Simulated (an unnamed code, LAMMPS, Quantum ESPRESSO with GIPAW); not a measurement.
# From local structure to NMR parameters in Si6K6O15

The model is a silicate glass of 27 atoms, Si6K6O15, relaxed by DFT.

```
Si K O
1.0
     7.04559   -0.20746    0.21323
    -0.20746    7.57795   -0.33078
     0.21323   -0.33078    7.95383
Si K O
6 6 15
Cartesian
  6.4344 5.9195 1.2191
  5.7436 3.4309 7.1562
  1.1623 1.9754 2.8136
  6.8820 -0.2467 5.2838
  6.6837 0.9796 0.2015
  0.5840 4.3653 4.6393
  3.3098 7.0718 2.3023
  4.3783 5.0275 4.6536
  5.1199 2.8734 2.4024
  1.9462 4.0494 0.6908
  3.2248 1.8674 5.5834
  2.5492 6.2826 6.9042
  6.3233 3.4134 5.5955
  5.3533 5.4386 2.2988
  2.7534 1.9729 2.8061
  0.9438 6.4711 1.2469
  0.6582 0.4586 6.5355
  5.8642 -0.3013 0.7861
  0.1810 5.9827 4.4984
  1.9845 4.2288 5.3621
  0.5799 1.7866 1.2261
  5.3009 -0.1059 5.3924
  0.5655 3.5139 3.1764
  4.2191 3.8543 7.1744
  0.5278 0.9155 3.9003
  5.8713 1.8795 7.7967
  6.5663 4.7114 0.0322
```

Atoms are numbered through the whole cell, in this order.

| atom | surroundings | further | mean bond (Å) | bridge angle (°) |
| --- | --- | --- | --- | --- |
| Si1 | Q2 | next 2 Si | 1.663 | 130 |
| Si2 | Q3 | next 3 Si | 1.641 | 138 |
| Si3 | Q3 | next 3 Si | 1.657 | 154 |
| Si4 | Q3 | next 3 Si | 1.668 | 155 |
| Si5 | Q4 | next 4 Si | 1.652 | 137 |
| Si6 | Q3 | next 3 Si | 1.656 | 143 |

Q: Estimate the NMR parameters of these atoms (PBE; GIPAW shieldings, PAW field gradients).

Shifts follow from reference lines fitted to measured solids with this functional and these files. 29Si: δ = (307.6 − σ) / 1.246, zero at TMS, fitted to 11 measured sites in Al2Si2O5(OH)4, Al2SiO5, BaSiO3, Li2Si2O5, LiAlSi2O6, Mg3Si4O10(OH)2, Na2Si2O5, SiO2 and SrLi2SiO4 and others, with a scatter of 1.4 ppm (standard error over the points kept). Those crystals were relaxed in atoms and cell by the unnamed code on the PAW set used for this model (soft_1). The σ that goes into the line is σ_iso plus the shape term of a spherical sample, 8.3 ppm here. The silicon line rests on four-coordinate oxides alone.

σ_iso holds no macroscopic shape term. These nuclei have spin ½ and no quadrupolar coupling.

| atom | σ_iso (ppm) | span (ppm) | δ_iso (ppm) |
| --- | --- | --- | --- |
| Si1 | 404.2 | 191.1 | -84.1 |
| Si2 | 411.5 | 123.3 | -90.0 |
| Si3 | 423.2 | 122.3 | -99.4 |
| Si4 | 427.3 | 146.8 | -102.7 |
| Si5 | 417.7 | 44.0 | -95.0 |
| Si6 | 416.5 | 122.5 | -94.1 |

The mean 29Si shift doesn't fall clearly at every step from Q2 to Q4 here (-12.4 and +1.5 ppm per bridge), as the usual order would have it; the classes hold few atoms. A cell this small, quenched at 20 K/ps, samples local units but gives no reliable shares of them. The k mesh (2×2×2, shifted) is coarse and was not converged for this cell. The reference line of 29Si has a scatter of 1.4 ppm.

Measured cost of this study's runs, whether or not they are used above (PBE, K2Si2O5, 27 atoms, k-mesh 2×2×2), on shared hosts:

| program | run | cutoff | hardware | wall time |
| --- | --- | --- | --- | --- |
| unnamed code | SCF and fields at the nuclei | 420 eV | 8 threads of Arm Neoverse V1 | 6.5 s |

Each time is that of one step. Some steps read the files of earlier runs, which need not all be listed here.

[Logs are printed without paths, hosts, clocks, repeated set-up lines and the standing remarks that a program may print on its own settings, such as how far it seeks lower states.]

[Hosts, paths, dates, database ids (printed as entryN), source tags and the programs' standing remarks are cut or masked in the printed files.]

[Where a shifted k mesh is named, it is that of the shielding runs; field gradients and relaxations by the unnamed code can have run on the unshifted mesh.]

[This study's Quantum ESPRESSO runs used a patched development version (8.0dev).]
